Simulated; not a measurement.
### MnAg2Br2Cl2: relaxing a made-up structure

The structure is tetragonal, space group I4/mmm (No. 139). The conventional cell has a = 5.332 Å, b = 5.332 Å, c = 12.216 Å, α = 90.00°, β = 90.00°, γ = 90.00°. Nearest to Ag lie 1 Cl at 2.42 Å and 1 Ag at 2.69 Å and 4 Br at 2.99 Å. Nearest to Br lie 2 Mn at 2.67 Å and 4 Ag at 2.99 Å. Nearest to Mn lie 2 Cl at 2.34 Å and 4 Br at 2.67 Å. Cl has 1 Mn at 2.34 Å and 1 Ag at 2.42 Å nearest. Farther neighbours and most contacts between anions are not listed.

```
Ag Br Mn Cl
1.0
    -2.66616    2.66616    6.10801
     2.66616   -2.66616    6.10801
     2.66616    2.66616   -6.10801
Ag Br Mn Cl
2 2 1 2
Direct
  0.61026 0.61026 0.00000
  0.38974 0.38974 0.00000
  0.00000 0.50000 0.50000
  0.50000 0.00000 0.50000
  0.00000 0.00000 0.00000
  0.80805 0.80805 0.00000
  0.19195 0.19195 0.00000
```

```yaml
method: DFT, PBEsol, plane-wave PAW, files of the set soft_1, scalar-relativistic, ferromagnetic start, cell and ions relaxed at zero pressure; PAW set soft_1
program: unnamed code
settings: cutoff 420 eV, 8×8×8 k-mesh, Fermi-Dirac occupations, smearing width 0.05 eV, collinear spin, PAW set soft 1, starting moments 0 0 0 0 4 0 0 μB
cost: 1 run, 3.4 min in all on 4 threads of Arm Neoverse V1, shared host (the runs of this entry)
notes: The run is spin-polarised, with a total moment of 4.97 μB a cell (absolute 5.00).
space_group_relaxed: I4/mmm
conventional_cell: a = 5.332, b = 5.332, c = 12.216 Å; α = 90.0°, β = 90.0°, γ = 90.0°
volume_per_atom: 24.81 Å³ (guess 26.39)
total_moment: 4.97 μB in the cell of 7 atoms
```

MnAg2Br2Cl2 relaxes to I4/mmm with a = 5.332, b = 5.332 and c = 12.216 Å. The guessed volume was 6 % too large.

[Logs are printed without paths, hosts, clocks, repeated set-up lines and the standing remarks that a program may print on its own settings, such as how far it seeks lower states.]

[Hosts, paths, dates, database ids (printed as entryN), source tags and the programs' standing remarks are cut or masked in the printed files.]
